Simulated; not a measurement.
**I(V) of Ag(100) / 4.0 Å vacuum / Au(100)**

Aim: the current through Ag(100) / 4.0 Å vacuum / Au(100) against voltage, with the density solved under bias.

Main program and level: unnamed code; plane-wave DFT, LDA, PAW files; density and current solved under bias between two reservoirs (Landauer), atoms on ideal sites; PAW set soft_1, in the first sound run; inputs show where later runs differ.

**1. Starting point**

The cell holds 24 atoms: 12 Ag and 12 Au. Its edges and angles: a = 2.889 Å, b = 2.889 Å, c = 62.817 Å, α = 90.0°, β = 90.0°, γ = 90.0°. It derives from Ag and Au. Regions: left lead, 12 atoms (12 Ag); right lead, 12 atoms (12 Au). Vacuum lies along c.

**2. Current against voltage**

The density is solved on a 7×7 mesh with one point along the slab's normal, since vacuum closes the cell; the transmission takes a finer 14×14 mesh, because tunnelling weighs small parts of the zone. The current is taken at 300 K, and the energy step of 0.036 eV resolves that Fermi function; the density is filled with the wider smearing of 0.1 eV, which the coarser mesh needs. The outer part of each lead acts as a reservoir. Both signs of the bias are run because the two electrodes differ.

File input.yaml:

```yaml
crystal:
  lattice:
    - [2.8893797293, 0.0, 0.0]
    - [0.0, 2.8893797293, 0.0]
    - [0.0, 0.0, 62.817280045]
  atoms:
    - { symbol: Ag, position: [0.0, 0.0, 0.1114343059] }
    - { symbol: Ag, position: [0.5, 0.5, 0.1439587959] }
    - { symbol: Ag, position: [0.0, 0.0, 0.176483286] }
    - { symbol: Ag, position: [0.5, 0.5, 0.2090077761] }
    - { symbol: Ag, position: [0.0, 0.0, 0.2415322661] }
    - { symbol: Ag, position: [0.5, 0.5, 0.2740567562] }
    - { symbol: Ag, position: [0.0, 0.0, 0.3065812462] }
    - { symbol: Ag, position: [0.5, 0.5, 0.3391057363] }
    - { symbol: Ag, position: [0.0, 0.0, 0.3716302263] }
    - { symbol: Ag, position: [0.5, 0.5, 0.4041547164] }
    - { symbol: Ag, position: [0.0, 0.0, 0.4366792064] }
    - { symbol: Ag, position: [0.5, 0.5, 0.4692036965] }
    - { symbol: Au, position: [0.5, 0.5, 0.5328804427] }
    - { symbol: Au, position: [0.0, 0.0, 0.5652154656] }
    - { symbol: Au, position: [0.5, 0.5, 0.5975504884] }
    - { symbol: Au, position: [0.0, 0.0, 0.6298855113] }
    - { symbol: Au, position: [0.5, 0.5, 0.6622205341] }
    - { symbol: Au, position: [0.0, 0.0, 0.694555557] }
    - { symbol: Au, position: [0.5, 0.5, 0.7268905798] }
    - { symbol: Au, position: [0.0, 0.0, 0.7592256027] }
    - { symbol: Au, position: [0.5, 0.5, 0.7915606255] }
    - { symbol: Au, position: [0.0, 0.0, 0.8238956484] }
    - { symbol: Au, position: [0.5, 0.5, 0.8562306713] }
    - { symbol: Au, position: [0.0, 0.0, 0.8885656941] }
kpoints:
  mp_grid: { grid: [7, 7, 1] }
hamiltonian:
  xc: lda
  pseudopotentials: { kind: paw, paw: { folder: soft_1 }, xc_functional: pbe }
scf:
  occupations: { method: fermi_dirac, width: 0.1 }
  max_iter: 80
output:
  current_voltage:
    leads: [[5, 7], [17, 19]]
    bias: [0.3, -0.3, 0.6, -0.6]
    kmesh: [14, 14]
    de: 0.036
    electrode_ends: [11, 12]
  write_potential: true
  write_density: true
  volumetric_format: npy
  elf: true
```

Run with:

```
$ dft run input.yaml --threads 4 --pin off --max-ram 15360MiB --backend cpu --events-out ev --progress --plain --runs-dir out
```

Numbers of over 12 decimals in the logs are rounded to 6 here.

Log:

```text
Engine: dft, x86_64-unknown-linux-gnu
Pseudopotentials: kind: paw
Pseudopotential: Ag, paw, valence charge 19, recommended cutoff 420 eV (normal), soft_1/Ag.paw
Pseudopotential: Au, paw, valence charge 19, recommended cutoff 420 eV (normal), soft_1/Au.paw
Functional definition: SPW92
  exchange = slater_x
  correlation = pw_c
Crystal: 24 atoms, lattice volume = 524.431 Å³
Basis set: ecut = 420 eV, 10197 PW (Γ)
Bands: 274, of which v1, the nominal top of the filled ones, is band 228 counted from 1 (227 counted from 0)
Symmetry: 8 space group operations
Space group: P4mm (ITA 99), of the structure as read, at distance tolerance 8.1e-5 Å
k-points: 10 of 49
Non-local potential: Ag, projectors of the file, l = 0: 3, l = 1: 2, l = 2: 2, l = 3: 1
Non-local potential: Au, projectors of the file, l = 0: 3, l = 1: 2, l = 2: 2, l = 3: 1
PAW form: soft (Blöchl's): semilocal exchange-correlation on the pseudo side does not see the compensation charge
PAW frozen core: Ag, regenerated for the run's functional, and the local potential with it (the file was generated under x = pbe(κ = 0.804, μ = 0.219515), c = pbe(β = 0.066725))
PAW frozen core: Au, regenerated for the run's functional, and the local potential with it (the file was generated under x = pbe(κ = 0.804, μ = 0.219515), c = pbe(β = 0.066725))
PAW one-centre angular grid: Ag, 590 points (default); XC on 64 Gauss nodes
PAW one-centre angular grid: Au, 590 points (default); XC on 64 Gauss nodes
Initial density: superposition of atomic densities (neutral atoms: chi_scale 0, normalization atom)
Initial wavefunctions: pseudopotential atomic-orbital guess
Functional: x = slater, c = lda
SCF iter   1: F=—  HF=-243901.360574 eV  |F-HF|=—  |Δ(HF+E_count)|=         —  Δρ=7.18e-2  dr2=9.64e1  ethr=3.10e-3  ⟨swp⟩=5.7  Hψ=9694  notcnv=0  defer=133
preconditioner: auto → LDOS  [metal: Δε(μ)=0.153 eV  Ē_g=9.650 eV  σ=0.100 eV  W_gap=0.36  n_scr=176 (ndim 8)  ℏωp=26.3 eV  f_vac=0.204  D(μ)=6.02/eV (n_scr^D=28)  β→1.0]
SCF iter   2: F=—  HF=-243906.945502 eV  |F-HF|=—  |Δ(HF+E_count)|=    5.58e0  Δρ=9.78e-2  dr2=4.99e1  ethr=3.10e-3  ⟨swp⟩=3.0  Hψ=7049  notcnv=0  defer=292
SCF iter   3: F=—  HF=-243892.804197 eV  |F-HF|=—  |Δ(HF+E_count)|=    1.41e1  Δρ=1.55e-2  dr2=1.89e0  ethr=3.10e-3  ⟨swp⟩=2.6  Hψ=5583  notcnv=0  defer=302
SCF iter   4: F=—  HF=-243892.455281 eV  |F-HF|=—  |Δ(HF+E_count)|=   3.49e-1  Δρ=4.28e-3  dr2=8.95e-2  ethr=4.15e-4  ⟨swp⟩=2.4  Hψ=4601  notcnv=0  defer=299
SCF iter   5: F=—  HF=-243892.429541 eV  |F-HF|=—  |Δ(HF+E_count)|=   2.57e-2  Δρ=6.04e-4  dr2=6.51e-3  ethr=1.96e-5  ⟨swp⟩=3.2  Hψ=5244  notcnv=0  defer=299
SCF iter   6: F=—  HF=-243892.429533 eV  |F-HF|=—  |Δ(HF+E_count)|=   8.20e-6  Δρ=1.67e-4  dr2=5.15e-4  ethr=1.43e-6  ⟨swp⟩=1.7  Hψ=3177  notcnv=0  defer=299
SCF iter   7: F=—  HF=-243892.429562 eV  |F-HF|=—  |Δ(HF+E_count)|=   2.89e-5  Δρ=5.31e-5  dr2=1.62e-4  ethr=1.13e-7  ⟨swp⟩=2.0  Hψ=3234  notcnv=0  defer=299
SCF iter   8: F=—  HF=-243892.429660 eV  |F-HF|=—  |Δ(HF+E_count)|=   9.82e-5  Δρ=2.65e-5  dr2=3.98e-5  ethr=3.55e-8  ⟨swp⟩=1.5  Hψ=2547  notcnv=0  defer=299
SCF iter   9: F=—  HF=-243892.429602 eV  |F-HF|=—  |Δ(HF+E_count)|=   5.80e-5  Δρ=5.24e-6  dr2=2.24e-7  ethr=8.72e-9  ⟨swp⟩=1.5  Hψ=2660  notcnv=0  defer=299
SCF iter  10: F=—  HF=-243892.429602 eV  |F-HF|=—  |Δ(HF+E_count)|=   1.03e-8  Δρ=4.57e-6  dr2=4.86e-7  ethr=2.19e-11  ⟨swp⟩=14.8  Hψ=12905  notcnv=0
SCF iter  11: F=-243892.429602 eV  HF=-243892.429602 eV  |F-HF|=2.79e-9  |Δ(HF+E_count)|=   3.15e-8  Δρ=6.26e-7  dr2=4.27e-9  ethr=2.19e-11  ⟨swp⟩=1.1  Hψ=6481  notcnv=0
SCF 1 converged in 11 iterations: F = -243892.429602 eV  dr2 = 4.27e-9
  greatest PAW one-centre occupation: 1.001 electrons in one spin orbital (limit 2), on the Au atom at site 21 (counted from 0), in its partial waves of l = 0
bias +0 V, iteration  1: dr2 1.12e-1 eV, mean Fermi level 13.2711 eV
bias +0 V, iteration  2: dr2 9.13e-3 eV, mean Fermi level 13.2656 eV
bias +0 V, iteration  3: dr2 5.10e-4 eV, mean Fermi level 13.2691 eV
bias +0 V, iteration  4: dr2 9.63e-5 eV, mean Fermi level 13.2699 eV
bias +0 V, iteration  5: dr2 9.10e-6 eV, mean Fermi level 13.2702 eV
bias +0 V, iteration  6: dr2 4.92e-7 eV, mean Fermi level 13.2704 eV
bias +0 V, iteration  7: dr2 1.90e-8 eV, mean Fermi level 13.2704 eV
bias +0.3 V, iteration  1: dr2 8.89e0 eV, mean Fermi level 13.2852 eV
bias +0.3 V, iteration  2: dr2 1.82e0 eV, mean Fermi level 13.2756 eV
bias +0.3 V, iteration  3: dr2 9.22e-3 eV, mean Fermi level 13.2728 eV
bias +0.3 V, iteration  4: dr2 4.28e-5 eV, mean Fermi level 13.2720 eV
bias +0.3 V, iteration  5: dr2 1.05e-5 eV, mean Fermi level 13.2721 eV
bias +0.3 V, iteration  6: dr2 4.22e-6 eV, mean Fermi level 13.2722 eV
bias +0.3 V, iteration  7: dr2 7.15e-7 eV, mean Fermi level 13.2721 eV
bias +0.3 V, iteration  8: dr2 1.70e-7 eV, mean Fermi level 13.2722 eV
bias +0.3 V, iteration  9: dr2 1.34e-8 eV, mean Fermi level 13.2722 eV
bias -0.3 V, iteration  1: dr2 6.59e-4 eV, mean Fermi level 13.2703 eV
bias -0.3 V, iteration  2: dr2 4.19e-5 eV, mean Fermi level 13.2714 eV
bias -0.3 V, iteration  3: dr2 2.39e-6 eV, mean Fermi level 13.2717 eV
bias -0.3 V, iteration  4: dr2 3.78e-6 eV, mean Fermi level 13.2720 eV
bias -0.3 V, iteration  5: dr2 6.22e-8 eV, mean Fermi level 13.2719 eV
bias +0.6 V, iteration  1: dr2 1.02e-2 eV, mean Fermi level 13.2707 eV
bias +0.6 V, iteration  2: dr2 2.85e-5 eV, mean Fermi level 13.2714 eV
bias +0.6 V, iteration  3: dr2 8.85e-6 eV, mean Fermi level 13.2717 eV
bias +0.6 V, iteration  4: dr2 9.36e-6 eV, mean Fermi level 13.2720 eV
bias +0.6 V, iteration  5: dr2 4.06e-7 eV, mean Fermi level 13.2719 eV
bias +0.6 V, iteration  6: dr2 1.70e-8 eV, mean Fermi level 13.2719 eV
bias -0.6 V, iteration  1: dr2 2.27e-3 eV, mean Fermi level 13.2711 eV
bias -0.6 V, iteration  2: dr2 2.52e-4 eV, mean Fermi level 13.2718 eV
bias -0.6 V, iteration  3: dr2 1.99e-5 eV, mean Fermi level 13.2722 eV
bias -0.6 V, iteration  4: dr2 2.81e-7 eV, mean Fermi level 13.2723 eV
bias -0.6 V, iteration  5: dr2 2.49e-8 eV, mean Fermi level 13.2724 eV
transmission: 117 of 1152 steps passed
transmission: 236 of 1152 steps passed
[...]
transmission: 1152 of 1152 steps passed
WARN: The output density's exchange-correlation potential varies sharply where the density is thin. Do not read a vacuum level from v_tot or v_xc, or from such a field of the output density. On a cell that repeats whose density bears no net charge and no dipole along the vacuum's axis use v_es (v_loc + v_h of the components); under efield.dipole_correction with no amplitude use v_es + v_field, which holds any externa [...]
SCF converged after 11 iterations
Free energy (F): -243892.429602 eV
Harris-Foulkes:  -243892.429602 eV  (|F-HF|=2.79e-9)
Internal energy: -243892.245060 eV  (E = F + TS)
E sigma→0 (E₀):  -243892.337331 eV
Entropy (-TS):   -0.184542 eV (-7.689 meV/atom)
Fermi energy:    13.255619 eV
--- Per-component energies (eV) ---
  E_band       = -7841.190308
  E_kinetic    = 12543.438538
  E_local      = -788756.972021  (includes V_loc(G=0)·N_el)
  E_nonlocal   = 1730.870241
  E_hartree    = 391514.285449
  E_xc         = -4460.284350
  E_vxc        = -5540.159005  (∫ρ·V_xc dr)
  E_paw        = -159257.762897  (= ΣΔE_a)
  E_vpaw       = -10846.956278  (= ΣTr[D̂ρ^β])
  E_aug_tail   = 0.023107  (compensation charges beyond the density's cutoff)
  E_ewald      = 302779.186228
  E_core_change = 14.970646  (= ΣΔE_core)
  E_smearing   = -0.184542  (= −TS)
  E_closure    = 0.000000  (closes the sum)
  Σ components = -243892.429602   (vs F -243892.429602, Δ=0.00e0)
--- Band table (eV; the first three rows and the last of 10) ---
  k-point 0: bands = [... 224 lower, 11.2671, 11.3656, 11.3656, 11.4939, 11.5531, 11.5690, 11.6137, 11.6137, ... 42 higher]
  k-point 1: bands = [... 224 lower, 11.2967, 11.3644, 11.3848, 11.4501, 11.5102, 11.5853, 11.6484, 11.6616, ... 42 higher]
  k-point 2: bands = [... 224 lower, 11.3836, 11.4319, 11.5469, 11.5631, 11.6784, 11.8478, 12.5871, 12.7898, ... 42 higher]
  k-point 9: bands = [... 224 lower, 15.3969, 15.4726, 15.8832, 15.8934, 15.9166, 16.1076, 16.4225, 16.5020, ... 42 higher]
--- Current–voltage curve ---
  leads      : [5, 7] from 7.00 to 29.47 and [17, 19] from 33.47 to 55.82 Å, reservoirs outside 21.30 and 41.60
  electrodes : end at 29.47 and 33.47 Å
  density    : 287 bands, filled at a thermal energy of 1.000e-1 eV; current at 300 K
  bias (V)   current (A)   every other point   every other energy   edges, levels   drop (V)   electrons moved   misfit (meV)   iterations
        +0      0.0000e0            0.0000e0             0.0000e0        0.0000e0     +0.000            0.00e0          189.1   7
      +0.3     5.7085e-6           5.8548e-6            5.7065e-6      4.6978e-10     +0.235           5.66e-3          190.7   9
      -0.3    -5.7174e-6          -5.8461e-6           -5.7160e-6      3.8980e-12     -0.234          -5.57e-3          186.2   5
      +0.6     1.1348e-5           1.1602e-5            1.1348e-5      1.1029e-10     +0.471           1.13e-2          191.4   6
      -0.6    -1.1471e-5          -1.1722e-5           -1.1474e-5      3.0493e-10     -0.466          -1.11e-2          181.8   5
  At 0 V the conductance is 1.9125e-5 S, 2.2909e14 S/m².
```

The job ended after 6.6 min (4 threads of Intel Xeon Platinum 8488C (Sapphire Rapids), shared host; peak memory 3.9 GiB; 24 min of CPU time).

The column dr2 measures how far the density is from self-consistency, as an energy; F and HF (Harris–Foulkes) agree once it is small.

This step gave:

```
free energy                               : -243892.4296 eV
energy at zero smearing                   : -243892.3373 eV
Fermi energy                              : 13.26 eV
conductance at 0 V                        : 2.29e14 S/m²
conductance at 0 V per cell               : 0.2468 G₀
current at 0.3 V                          : 5.71e-6 A
voltage drop at 0.3 V                     : 0.2355 V
current at -0.3 V                         : -5.72e-6 A
voltage drop at -0.3 V                    : -0.2339 V
current at 0.6 V                          : 1.13e-5 A
voltage drop at 0.6 V                     : 0.4711 V
current at -0.6 V                         : -1.15e-5 A
voltage drop at -0.6 V                    : -0.4661 V
cell area                                 : 8.349 Å²
I/V at the lowest positive bias, per cell : 0.2456 G₀
```

Cell area 8.349 Å². Table of current through one cell, I by bias:

```csv
bias (V),"current through one cell, I (μA)"
-0.600,-11.5
-0.300,-5.72
0.000,0
0.300,5.71
0.600,11.3
```

Curves for up to five of the biases; the window between the two Fermi levels is ±V/2. Transmission per spin, zone mean against energy, zero at the mean Fermi level; read off at these points:

```csv
energy (eV),0 V,0.3 V,-0.3 V,0.6 V,-0.6 V
-0.576,-,-,-,0.202,0.206
-0.540,-,-,-,0.203,0.209
-0.468,-,-,-,0.210,0.214
-0.432,-,0.197,0.215,0.213,0.217
-0.396,-,0.213,0.218,0.216,0.217
-0.360,-,0.217,0.220,0.220,0.220
-0.288,0.224,0.223,0.226,0.219,0.226
-0.252,0.227,0.225,0.226,0.224,0.229
-0.216,0.229,0.228,0.230,0.227,0.232
-0.144,0.235,0.234,0.236,0.233,0.229
-0.108,0.238,0.237,0.239,0.236,0.241
-0.072,0.241,0.240,0.242,0.239,0.231
-0.036,0.244,0.243,0.246,0.242,0.241
0.000,0.247,0.246,0.248,0.248,0.246
0.036,0.250,0.249,0.246,0.243,0.249
0.072,0.254,0.252,0.247,0.249,0.252
0.108,0.255,0.254,0.254,0.253,0.255
0.144,0.252,0.247,0.258,0.256,0.258
0.216,0.264,0.260,0.264,0.263,0.265
0.252,0.261,0.259,0.268,0.266,0.268
0.288,0.268,0.262,0.271,0.270,0.271
0.360,-,0.276,0.284,0.278,0.278
0.396,-,0.279,0.278,0.282,0.281
0.432,-,0.283,0.283,0.280,0.285
0.468,-,-,-,0.284,0.285
0.540,-,-,-,0.291,0.293
0.576,-,-,-,0.294,0.297
```

Table of open channels of the leads at 0 V, zone mean by energy, zero at the Fermi level:

```csv
energy (eV),channels left,channels right
-0.288,0.923,0.862
-0.252,0.923,0.862
-0.216,0.923,0.883
-0.180,0.903,0.903
-0.144,0.883,0.903
-0.108,0.883,0.903
-0.072,0.883,0.903
-0.036,0.923,0.944
0.000,0.923,0.944
0.036,0.923,0.944
0.072,0.923,0.944
0.108,0.923,0.944
0.144,0.883,0.944
0.180,0.883,0.985
0.216,0.923,0.985
0.252,0.923,0.944
0.288,0.944,0.985
```

Table of Hartree potential energy less that at 0 V, planar mean by z:

```csv
z (Å),0.3 V (eV),-0.3 V (eV),0.6 V (eV),-0.6 V (eV)
0,-0.00252,-0.00663,-1.2e-4,-0.00956
5,0.129,-0.134,0.271,-0.273
10,0.143,-0.144,0.291,-0.291
15,0.126,-0.127,0.258,-0.258
20,0.122,-0.117,0.243,-0.235
25,0.119,-0.116,0.236,-0.234
30,0.116,-0.113,0.230,-0.228
35,-0.113,0.114,-0.229,0.225
40,-0.116,0.119,-0.234,0.236
45,-0.120,0.121,-0.243,0.242
50,-0.136,0.135,-0.278,0.276
55,-0.144,0.145,-0.293,0.296
60,-0.0770,0.0693,-0.155,0.146
```

ELF in the ca plane at fractional y = 0.000, with atoms of Ag and Au within 0.2 Å of it. It is the smooth field of the valence electrons, not physical close to the nuclei.

Ten even steps from '0' (0.02) to '9' (0.82), each cell a mean:
```
86421111246864211111000000111124687542111246
54211111234543211111000001111123555432111234
32221111222322111111100011222222333322222223
11221112221111221111100011222212222222222222
22221112222221221111100011222222232222222222
43211111123432111111100001122122454322111223
65321111235654211111000001111124566532111235
96421111247975211111000000011124698642111246
```
Columns run along c (16.0 Å, from fractional 0.37 to 0.63 of the cell), rows up along a (2.9 Å). Atoms in or near the plane, at fractional coordinates: Ag at (0.44, 0.00), Au at (0.57, 0.00).

Electrostatic potential energy in the ca plane at fractional y = 0.000, with atoms of Ag and Au within 0.2 Å of it. With pseudopotentials it is smooth inside the atoms' cores, unlike the true potential.

Values in eV, 5 rows by 16 columns, each cell a mean:
```
-10  14  16  -5 -10  12  17  18  19  18  17  -8 -28   8  16  -5
  5  15  15  10   3  15  16  18  18  17  15  10   0  14  15  11
 14  15  15  15  14  15  15  17  18  16  15  15  13  15  14  15
 -3  15  16   4  -5  14  16  18  19  17  16   5 -13  13  15   6
 -7  13  16  -6  -6  11  17  18  19  18  17 -11 -30   6  17  -8
```
Columns run along c (16.0 Å, from fractional 0.37 to 0.63 of the cell; values clipped at the 3rd and 97th percentile), rows up along a (2.9 Å). Atoms in or near the plane, at fractional coordinates: Ag at (0.44, 0.00), Au at (0.57, 0.00).

Valence density in the ca plane at fractional y = 0.000, with atoms of Ag and Au within 0.2 Å of it. It is the smooth field of the valence electrons, not physical close to the nuclei.

Ten steps, logarithmic in the rise over the least value, from '0' (0 e/Å³) to '9' (21 e/Å³), each cell a mean:
```
97421001258985210000000000000124788631001136
65311001135663110000000000001113566421111124
32111111112321111100000000111111233211111112
11111111111111111110000000111111111111111111
21111111111211111110000000111111222111111111
54211111124542111100000000011112455321111123
87411001147875210000000000000113677631101136
98521001258996210000000000000125798741000147
```
Columns run along c (16.0 Å, from fractional 0.37 to 0.63 of the cell), rows up along a (2.9 Å). Atoms in or near the plane, at fractional coordinates: Ag at (0.44, 0.00), Au at (0.57, 0.00).

The biased cycles converged, and the potential of a lead differs from one period to the next by at most 191 meV, more than the few hundredths of an eV wanted.

By hand: at 0.6 V the transmission averages 0.244 per spin between −V/2 and V/2, so I ≈ G0 T V = 7.748×10⁻⁵ S × 0.244 × 0.6 V = 1.1e-5 A, against 1.1e-5 A from the program's sum.

**3. Slope of the curve**

This step: plane-wave DFT, LDA, PAW files; density and current solved under bias between two reservoirs (Landauer), differences of the sweep; PAW set soft_1.

Table of dI/dV by differences by bias:

```
bias (V)  dI/dV by differences (G0 a cell)
  -0.450                             0.248
  -0.150                             0.246
   0.150                             0.246
   0.450                             0.243
```

Rectification, by row:

| \|V\| (V) | I(+V) / \|I(-V)\| |
| --- | --- |
| 0.3 | 0.9984 |
| 0.6 | 0.9893 |

[end of part 1 of 2]

[Logs are printed without paths, hosts, clocks, repeated set-up lines and the standing remarks that a program may print on its own settings, such as how far it seeks lower states.]

[Hosts, paths, dates, database ids (printed as entryN), source tags and the programs' standing remarks are cut or masked in the printed files.]
